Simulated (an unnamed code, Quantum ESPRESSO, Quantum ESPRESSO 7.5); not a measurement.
# Zr2CO2 MXene, 1 layer in a field-effect set-up

Aim: where the induced charge goes and how the bands change when Zr2CO2 MXene, 1 layer is doped by a gate.

Method: plane-wave DFT, LDA, GBRV ultrasoft pseudopotentials (geometry by the unnamed code with PAW datasets; geometry under PBE), in Quantum ESPRESSO 7.5.

## (1) The starting structure

The cell holds 5 atoms: 2 O, 2 Zr and 1 C. Cell: a = 3.289 Å, b = 3.289 Å, c = 26.953 Å, α = 90.0°, β = 90.0°, γ = 120.0°. It derives from Zr2CO2. Vacuum lies along c.

## (2) Geometry from the unnamed code

A relaxation in the unnamed code fixes the structure of this slab for the runs on it.

Contents of input.yaml:

```yaml
crystal:
  lattice:
    - [3.289, 0.0, 0.0]
    - [-1.6445, 2.848357553, 0.0]
    - [0.0, 0.0, 26.9529467956]
  atoms:
    - { symbol: O, position: [0.3333333333, 0.6666666667, 0.4081186404] }
    - { symbol: Zr, position: [0.6666666667, 0.3333333333, 0.45185121] }
    - { symbol: C, position: [0.0, 0.0, 0.5] }
    - { symbol: Zr, position: [0.3333333333, 0.6666666667, 0.54814879] }
    - { symbol: O, position: [0.6666666667, 0.3333333333, 0.5918813596] }
kpoints:
  mp_grid: { grid: [12, 12, 1] }
hamiltonian:
  xc: pbe
scf:
  occupations: { method: fermi_dirac, width: 0.05 }
  convergence: { dr2_threshold: 1.0e-08 }
efield:
  axis: 3
  dipole_correction: true
  ramp_position: 0.97
  ramp_width: 0.04
relax:
  f_tol: 0.01
  cell: { fix: [c, alpha, beta] }
output:
  write_potential: true
  write_density: true
  volumetric_format: npy
```

Started as:

```sh
dft run input.yaml --threads 4 --pin off --max-ram 8192MiB --backend cpu --events-out ev --progress --plain --runs-dir out
```

Numbers of over 12 decimals in the logs are rounded to 6 here.

What it wrote:

```text
Warning: relax.cell: scf.convergence.dr2_threshold = 1e-8 eV is looser than the 5e-10 eV advised for a relaxation that steers and ends on the stress (1e-10 eV for each atom of the cell: 5). What an SCF threshold leaves in a stress goes as its square root, and in the free energy as the threshold itself, and one threshold admits the most on a small cell: [figures from the program's tests cut] Set scf.convergence.dr2_threshold to 5e-10 eV or tighter. The threshold is an SCF's pass mark: one that does not reach it within its budget of iterations ends unconverged, or closes short of it on a stop that the run arms, and scf.convergence.dr2_threshold's page says what that costs each kind of run
Engine: dft, aarch64-unknown-linux-gnu
Pseudopotentials: kind: paw
Pseudopotential: O, paw, valence charge 6, recommended cutoff 420 eV (normal), O.paw
Pseudopotential: Zr, paw, valence charge 12, recommended cutoff 420 eV (normal), Zr.paw
Pseudopotential: C, paw, valence charge 4, recommended cutoff 420 eV (normal), C.paw
Functional definition: PBE
  parameter kappa = 0.804
  parameter beta = 0.066725
  exchange = pbe_x(kappa = kappa, mu = beta*pi^2/3)
  correlation = pbe_c(beta = beta)
Crystal: 5 atoms, lattice volume = 252.502 Å³
Basis set: ecut = 420 eV, 5035 PW (Γ), exchange–correlation on 48×48×384 points (8 copies of the dense FFT grid, shifted against one another)
Bands: 25, of which v1, the nominal top of the filled ones, is band 20 counted from 1 (19 counted from 0)
Symmetry: 6 space group operations
k-points: 19 of 144 (time reversal used)
Non-local potential: O, projectors of the file, l = 0: 2, l = 1: 2, l = 2: 1
Non-local potential: Zr, projectors of the file, l = 0: 3, l = 1: 2, l = 2: 2, l = 3: 2
Non-local potential: C, projectors of the file, l = 0: 2, l = 1: 2, l = 2: 1
PAW form: soft (Blöchl's): semilocal exchange-correlation on the pseudo side does not see the compensation charge
PAW one-centre angular grid: O, 110 points (default); XC on 64 Gauss nodes
PAW one-centre angular grid: Zr, 590 points (default); XC on 64 Gauss nodes
PAW one-centre angular grid: C, 110 points (default); XC on 64 Gauss nodes
Initial density: superposition of atomic densities (neutral atoms: chi_scale 0, normalization atom), corrected by the library's trained network
Initial wavefunctions: pseudopotential atomic-orbital guess
Functional: x = pbe(κ = 0.804, μ = 0.219515), c = pbe(β = 0.066725)
SCF iter   1: F=—  HF=-9758.673746 eV  |F-HF|=—  |Δ(HF+E_count)|=         —  Δρ=2.59e-3  dr2=2.21e-2  ethr=1.77e-3  p=-0.000 e·Å  D=-2.19e-7 V/Å  ΔV_dip=0.00 eV  dr2_dipole=3.26e-7  V_vac-E_F(+/−)=7.09/7.09 eV  ⟨swp⟩=8.3  Hψ=2461  notcnv=0
efield: sawtooth ramp at fractional position 0.9700 (set: `efield.ramp_position`, or a place that a band, a saddle search or an elastic batch's reference lends), width 0.0400; the density the first Hamiltonian is built on has a dipole p = -0.000 e·Å; the dipole correction subtracts the counter field D = -2.19e-7 V/Å, which shifts the + side's vacuum level by +0.00 eV against the − side's; the planar-averaged density in the ramp window peaks in size at 7.9e-7 e/Å³
preconditioner: auto → none  [insulator: Δε(μ)=0.760 eV  Ē_g=8.987 eV  σ=0.050 eV  W_gap=1.00  n_scr=16 (ndim 8)  ℏωp=11.4 eV  f_vac=0.714  D(μ)=0.00/eV (n_scr^D=0)  ε∞_Penn≈2.6]
SCF iter   2: F=—  HF=-9758.671924 eV  |F-HF|=—  |Δ(HF+E_count)|=   1.82e-3  Δρ=2.54e-3  dr2=2.47e-2  ethr=5.53e-5  p=0.000 e·Å  D=3.42e-4 V/Å  ΔV_dip=-0.01 eV  dr2_dipole=1.41e-5  V_vac-E_F(+/−)=7.27/7.28 eV  ⟨swp⟩=2.8  Hψ=1072  notcnv=0  defer=10
SCF iter   3: F=—  HF=-9758.670505 eV  |F-HF|=—  |Δ(HF+E_count)|=   1.42e-3  Δρ=1.86e-3  dr2=1.57e-2  ethr=5.53e-5  p=-0.001 e·Å  D=-9.04e-4 V/Å  ΔV_dip=0.02 eV  dr2_dipole=1.02e-4  V_vac-E_F(+/−)=7.24/7.21 eV  ⟨swp⟩=2.0  Hψ=778  notcnv=0  defer=10
SCF iter   4: F=—  HF=-9758.668929 eV  |F-HF|=—  |Δ(HF+E_count)|=   1.58e-3  Δρ=6.68e-4  dr2=1.86e-3  ethr=3.94e-5  p=0.002 e·Å  D=1.20e-3 V/Å  ΔV_dip=-0.03 eV  dr2_dipole=1.86e-4  V_vac-E_F(+/−)=7.27/7.30 eV  ⟨swp⟩=2.0  Hψ=576  notcnv=0  defer=10
SCF iter   5: F=—  HF=-9758.669523 eV  |F-HF|=—  |Δ(HF+E_count)|=   5.94e-4  Δρ=7.05e-4  dr2=6.35e-3  ethr=4.64e-6  p=-0.005 e·Å  D=-3.28e-3 V/Å  ΔV_dip=0.09 eV  dr2_dipole=1.36e-3  V_vac-E_F(+/−)=7.35/7.26 eV  ⟨swp⟩=3.0  Hψ=742  notcnv=0  defer=10  recentre
SCF iter   6: F=—  HF=-9758.669006 eV  |F-HF|=—  |Δ(HF+E_count)|=   5.16e-4  Δρ=4.09e-4  dr2=8.15e-4  ethr=4.64e-6  p=0.001 e·Å  D=8.69e-4 V/Å  ΔV_dip=-0.02 eV  dr2_dipole=9.68e-5  V_vac-E_F(+/−)=7.28/7.31 eV  ⟨swp⟩=2.0  Hψ=617  notcnv=0  defer=10
SCF iter   7: F=—  HF=-9758.669251 eV  |F-HF|=—  |Δ(HF+E_count)|=   2.45e-4  Δρ=1.17e-4  dr2=5.71e-5  ethr=2.04e-6  p=0.000 e·Å  D=2.41e-4 V/Å  ΔV_dip=-0.01 eV  dr2_dipole=7.10e-6  V_vac-E_F(+/−)=7.32/7.32 eV  ⟨swp⟩=2.0  Hψ=609  notcnv=0  defer=10
SCF iter   8: F=—  HF=-9758.669407 eV  |F-HF|=—  |Δ(HF+E_count)|=   1.56e-4  Δρ=3.63e-5  dr2=5.10e-6  ethr=1.43e-7  p=0.000 e·Å  D=5.40e-5 V/Å  ΔV_dip=-0.00 eV  dr2_dipole=4.46e-7  V_vac-E_F(+/−)=7.33/7.33 eV  ⟨swp⟩=2.3  Hψ=689  notcnv=0  defer=10
SCF iter   9: F=—  HF=-9758.669417 eV  |F-HF|=—  |Δ(HF+E_count)|=   1.04e-5  Δρ=1.01e-5  dr2=4.33e-7  ethr=1.28e-8  p=0.000 e·Å  D=9.96e-6 V/Å  ΔV_dip=-0.00 eV  dr2_dipole=7.68e-9  V_vac-E_F(+/−)=7.33/7.33 eV  ⟨swp⟩=2.5  Hψ=780  notcnv=0  defer=10
SCF iter  10: F=—  HF=-9758.669418 eV  |F-HF|=—  |Δ(HF+E_count)|=   7.11e-8  Δρ=4.26e-6  dr2=3.37e-8  ethr=1.08e-9  p=-0.000 e·Å  D=-1.02e-6 V/Å  ΔV_dip=0.00 eV  dr2_dipole=8.84e-10  V_vac-E_F(+/−)=7.33/7.33 eV  ⟨swp⟩=2.4  Hψ=757  notcnv=0  defer=10
SCF iter  11: F=-9758.669418 eV  HF=-9758.669418 eV  |F-HF|=1.80e-9  |Δ(HF+E_count)|=   2.41e-8  Δρ=1.99e-6  dr2=7.67e-9  ethr=2.50e-11  p=0.000 e·Å  D=1.72e-6 V/Å  ΔV_dip=-0.00 eV  dr2_dipole=2.56e-11  V_vac-E_F(+/−)=7.33/7.33 eV  ⟨swp⟩=10.4  Hψ=3554  notcnv=0
SCF 1 converged in 11 iterations: F = -9758.669418 eV  dr2 = 7.67e-9
  greatest PAW one-centre occupation: 0.995 electrons in one spin orbital (limit 2), on the Zr atom at site 1 (counted from 0), in its partial waves of l = 0
relax step   1: F+E_penalty+E_count = -9758.66941756 eV  Δ(F+E_penalty+E_count) = +0.000e0 eV  max|allowed force component| = 4.986e0 eV/Å  Δτ_max = 0.0000 Å  P = -0.892 GPa  Ω = 252.502 Å³  fix = [c, alpha, beta]  reactions: c -1.025 GPa  (11 SCF iters, accepted)
Crystal: 5 atoms, lattice volume = 253.878 Å³
[...]
relax step   3: F+E_penalty+E_count = -9759.50874144 eV  Δ(F+E_penalty+E_count) = -3.953e-2 eV  max|allowed force component| = 4.917e-1 eV/Å  Δτ_max = 0.1747 Å  P = -0.644 GPa  Ω = 265.883 Å³  energy of the carried Pulay correction = -9.356e-3 eV  fix = [c, alpha, beta]  reactions: c +1.671 GPa  (12 SCF iters, accepted)
[...]
relax step   4: F+E_penalty+E_count = -9759.64188766 eV  Δ(F+E_penalty+E_count) = -1.331e-1 eV  max|allowed force component| = 2.982e-1 eV/Å  Δτ_max = 0.1200 Å  P = +0.217 GPa  Ω = 253.924 Å³  energy of the carried Pulay correction = -1.018e-3 eV  fix = [c, alpha, beta]  reactions: c +0.144 GPa  (10 SCF iters, accepted)
[...]
relax step   5: F+E_penalty+E_count = -9759.64509592 eV  Δ(F+E_penalty+E_count) = -3.208e-3 eV  max|allowed force component| = 2.117e-2 eV/Å  Δτ_max = 0.0080 Å  P = +0.013 GPa  Ω = 255.211 Å³  energy of the carried Pulay correction = -1.934e-3 eV  fix = [c, alpha, beta]  reactions: c +0.000 GPa  (9 SCF iters, accepted)
[...]
relax step   6: F+E_penalty+E_count = -9759.64513699 eV  Δ(F+E_penalty+E_count) = -4.107e-5 eV  max|allowed force component| = 2.870e-3 eV/Å  Δτ_max = 0.0010 Å  P = +0.002 GPa  Ω = 255.191 Å³  energy of the carried Pulay correction = -1.919e-3 eV  fix = [c, alpha, beta]  reactions: c -0.010 GPa  (7 SCF iters, accepted)
Initial wavefunctions: pseudopotential atomic-orbital guess (no wavefunctions were taken with the density)
iter 1 solved again at ethr=9.30e-8 eV; its pass at ethr=3.10e-3 eV (dr2=3.72e-5 eV) is discarded
SCF iter   1: F=—  HF=-9759.646707 eV  |F-HF|=—  |Δ(HF+E_count)|=         —  Δρ=5.77e-5  dr2=7.21e-7  ethr=9.30e-8  p=0.000 e·Å  D=2.59e-7 V/Å  ΔV_dip=-0.00 eV  dr2_dipole=1.96e-10  V_vac-E_F(+/−)=4.88/4.88 eV  ⟨swp⟩=4.2  Hψ=4108  notcnv=0
efield: sawtooth ramp at fractional position 0.9700 (set: `efield.ramp_position`, or a place that a band, a saddle search or an elastic batch's reference lends), width 0.0400; the density the first Hamiltonian is built on has a dipole p = 0.000 e·Å; the dipole correction subtracts the counter field D = 2.59e-7 V/Å, which shifts the + side's vacuum level by -0.00 eV against the − side's; the planar-averaged density in the ramp window peaks in size at 4.2e-7 e/Å³
SCF iter   2: F=—  HF=-9759.647057 eV  |F-HF|=—  |Δ(HF+E_count)|=   3.49e-4  Δρ=2.92e-5  dr2=4.91e-7  ethr=1.80e-9  p=0.000 e·Å  D=8.60e-6 V/Å  ΔV_dip=-0.00 eV  dr2_dipole=3.18e-9  V_vac-E_F(+/−)=4.88/4.88 eV  ⟨swp⟩=2.6  Hψ=799  notcnv=0
SCF iter   3: F=—  HF=-9759.647163 eV  |F-HF|=—  |Δ(HF+E_count)|=   1.06e-4  Δρ=1.87e-5  dr2=6.53e-7  ethr=1.23e-9  p=-0.000 e·Å  D=-2.25e-5 V/Å  ΔV_dip=0.00 eV  dr2_dipole=4.92e-8  V_vac-E_F(+/−)=4.88/4.88 eV  ⟨swp⟩=2.2  Hψ=707  notcnv=0
SCF iter   4: F=—  HF=-9759.647217 eV  |F-HF|=—  |Δ(HF+E_count)|=   5.44e-5  Δρ=8.33e-6  dr2=8.98e-7  ethr=1.23e-9  p=0.000 e·Å  D=4.88e-5 V/Å  ΔV_dip=-0.00 eV  dr2_dipole=1.72e-7  V_vac-E_F(+/−)=4.88/4.88 eV  ⟨swp⟩=2.9  Hψ=845  notcnv=0
SCF iter   5: F=—  HF=-9759.647228 eV  |F-HF|=—  |Δ(HF+E_count)|=   1.06e-5  Δρ=3.44e-6  dr2=2.87e-8  ethr=1.23e-9  p=0.000 e·Å  D=6.26e-6 V/Å  ΔV_dip=-0.00 eV  dr2_dipole=1.52e-9  V_vac-E_F(+/−)=4.88/4.88 eV  ⟨swp⟩=2.0  Hψ=533  notcnv=0
SCF iter   6: F=-9759.647235 eV  HF=-9759.647233 eV  |F-HF|=2.21e-6  |Δ(HF+E_count)|=   4.65e-6  Δρ=1.54e-6  dr2=1.73e-9  ethr=2.50e-11  p=0.000 e·Å  D=3.13e-6 V/Å  ΔV_dip=-0.00 eV  dr2_dipole=7.85e-11  V_vac-E_F(+/−)=4.88/4.88 eV  ⟨swp⟩=9.7  Hψ=3680  notcnv=0
SCF 7 converged in 6 iterations: F = -9759.647235 eV  dr2 = 1.73e-9
relax step   7: F+E_penalty+E_count = -9759.64723473 eV  Δ(F+E_penalty+E_count) = -2.098e-3 eV  max|allowed force component| = 2.630e-3 eV/Å  Δτ_max = 0.0000 Å  P = +0.019 GPa  Ω = 255.191 Å³  fix = [c, alpha, beta]  reactions: c +0.006 GPa  stress off target by 2.59e-2 GPa on what of the cell is left free  SCF on the basis re-selected at this cell (its energy is not comparable with the rows above)  (6 SCF iters)
basis re-selected at this cell: Δ(F+E_penalty+E_count) = -2.098e-3 eV, ΔP = +0.017 GPa vs the last step (what re-selecting the basis moved, of the pressure what is left beyond the Pulay correction that the steps carried, after the strain that the cell walked since its last selection, with what the two solves' SCF thresholds leave and, on support functions, any second-order correction that the steps lacked; it is no m [...]
WARN: The output density's exchange-correlation potential varies sharply where the density is thin. Do not read a vacuum level from v_tot or v_xc, or from such a field of the output density. On a cell that repeats whose density bears no net charge and no dipole along the vacuum's axis use v_es (v_loc + v_h of the components); under efield.dipole_correction with no amplitude use v_es + v_field, which holds any externa [...]
SCF converged after 6 iterations
Free energy (F): -9759.647235 eV
Harris-Foulkes:  -9759.647233 eV  (|F-HF|=2.21e-6)
Internal energy: -9759.647231 eV  (E = F + TS)
E sigma→0 (E₀):  -9759.647233 eV
Entropy (-TS):   -0.000003 eV (-0.001 meV/atom)
Fermi energy:    -0.379782 eV
Dipole field:    D = -0.000007 V/Å  (p = -0.000010 e·Å, saw-weighted, corrected)
Work function:   Φ+ = 4.8787 eV   Φ− = 4.8785 eV
Levels:          The Fermi level and band energies are counted from a zero that moves with the ramp; work functions are not
--- Per-component energies (eV) ---
  E_band       = -703.235389
  E_kinetic    = 1107.424454
  E_local      = -43466.071094  (includes V_loc(G=0)·N_el)
  E_nonlocal   = 275.481918
  E_hartree    = 21124.311118
  E_xc         = -522.154748
  E_vxc        = -633.784759  (∫ρ·V_xc dr)
  E_paw        = -6320.446220  (= ΣΔE_a)
  E_vpaw       = -234.915058  (= ΣTr[D̂ρ^β])
  E_aug_tail   = 0.004946  (compensation charges beyond the density's cutoff)
  E_efield     = 0.000000  (sawtooth field / dipole correction)
  E_vefield    = 0.000080  (∫n·V_field dr)
  E_ewald      = 18041.802395
  E_smearing   = -0.000003  (= −TS)
  E_closure    = -0.000000  (closes the sum)
  Σ components = -9759.647235   (vs F -9759.647235, Δ=0.00e0)
--- Forces (eV/Å), atoms counted from 1 ---
  atom   1  O      0.00000000    -0.00000000    -0.00260660
  atom   2  Zr     0.00000000    -0.00000000     0.00050643
  atom   3  C      0.00000000    -0.00000000     0.00012825
  atom   4  Zr    -0.00000000     0.00000000    -0.00064905
  atom   5  O      0.00000000     0.00000000     0.00263241
  max |Σ_I F_I| component: 1.14e-5 eV/Å
--- Stress (GPa, compression-positive) ---
        0.025902       0.000000       0.000000
        0.000000       0.025902      -0.000000
        0.000000      -0.000000       0.005971
  P = ⅓ Tr σ = 0.0193 GPa (0.193 kbar)
--- Band table (eV; the first three rows and the last of 19) ---
  k-point 0: bands = [... 16 lower, -4.9741, -2.0163, -0.8367, -0.8367, 0.9971, 0.9971, 1.4278, 2.3998, ... 1 higher]
  k-point 1: bands = [... 16 lower, -4.8676, -1.8931, -1.3749, -1.0940, 0.9953, 1.3175, 1.5230, 2.4363, ... 1 higher]
  k-point 2: bands = [... 16 lower, -4.6410, -2.3593, -1.7325, -1.5243, 0.6859, 1.8442, 1.9553, 2.6784, ... 1 higher]
  k-point 18: bands = [... 16 lower, -4.4771, -3.1035, -3.0679, -3.0679, 1.2914, 2.2034, 2.2034, 3.0125, ... 1 higher]
--- Relaxed structure (6 steps of the walk, 6 accepted, 1 SCFs on fresh bases) ---
  F+E_penalty+E_count = -9759.64723473 eV   max|allowed force component| = 2.630e-3 eV/Å   (the final SCF, on the basis selected at the relaxed cell)
  cell:  # Å, volume = 255.1906 Å³
    - [3.306464, 0, 0]
    - [-1.653232, 2.863482, 0]
    - [0, 0, 26.9529467956]
  atoms:
    - { symbol: O, position: [0.333333, 0.666667, 0.414028] }
    - { symbol: Zr, position: [0.666667, 0.333333, 0.448127] }
    - { symbol: C, position: [0, 0, 0.500000] }
    - { symbol: Zr, position: [0.333333, 0.666667, 0.551873] }
    - { symbol: O, position: [0.666667, 0.333333, 0.585972] }
```

Elapsed: 21 s, on 4 threads of Arm Neoverse V2, shared host; peak memory 0.57 GiB.

The steps of the relaxation:

```
step  energy less that of the first step (eV)  largest force component (eV/Å)  pressure (GPa)  volume (Å³)
   1                                   0.0000                          4.9864           -0.89       252.50
   2                                  -0.7998                          2.0427           -0.64       253.88
   3                                  -0.8393                          0.4917           -0.64       265.88
   4                                  -0.9725                          0.2982            0.22       253.92
   5                                  -0.9757                          0.0212            0.01       255.21
   6                                  -0.9757                          0.0029            0.00       255.19
  7*                                  -0.9778                          0.0026            0.02       255.19
```

Relaxation steps marked * repeat the geometry before them on a plane-wave basis chosen anew for their cell, so energy and pressure can jump there.

```
cell as run  before  after  change
      a (Å)   3.289  3.306  +0.5 %
      b (Å)   3.289  3.306  +0.5 %
```

The atoms that moved most (Å, along periodic axes as changes of fractional coordinates times the final cell, across vacuum about the mean position):

```
atom     dx     dy      dz  length
  O1  0.000  0.000   0.159   0.159
  O5  0.000  0.000  -0.159   0.159
 Zr4  0.000  0.000   0.100   0.100
 Zr2  0.000  0.000  -0.100   0.100
```

Final coordinates:

```xyz
5
Lattice="3.3065 0.0000 0.0000 -1.6532 2.8635 0.0000 0.0000 0.0000 26.9529" Properties=species:S:1:pos:R:3
O     0.0000    1.9090   11.1593
Zr    1.6532    0.9545   12.0783
C     0.0000    0.0000   13.4765
Zr    0.0000    1.9090   14.8746
O     1.6532    0.9545   15.7937
```

This step gave:

```
free energy                                                      : -9759.6472 eV
Fermi energy                                                     : -0.3798 eV
gap by band count                                                : 0.9645 eV
symmetry operations                                              : 6
dipole along the normal                                          : -1.05e-5 e·Å
vacuum level at the upper face over a Fermi level inside the gap : 4.879 eV
vacuum level at the lower face over a Fermi level inside the gap : 4.878 eV
```

(Part 1 of 8 ends here.)

[Logs are printed without paths, hosts, clocks, repeated set-up lines and the standing remarks that a program may print on its own settings, such as how far it seeks lower states.]

[Hosts, paths, dates, database ids (printed as entryN), source tags and the programs' standing remarks are cut or masked in the printed files.]

[Maps of the electrostatic potential energy from the unnamed code leave out the sawtooth potential of an applied field or a dipole correction, so their vacuum need not be flat; planar profiles and work functions include it.]
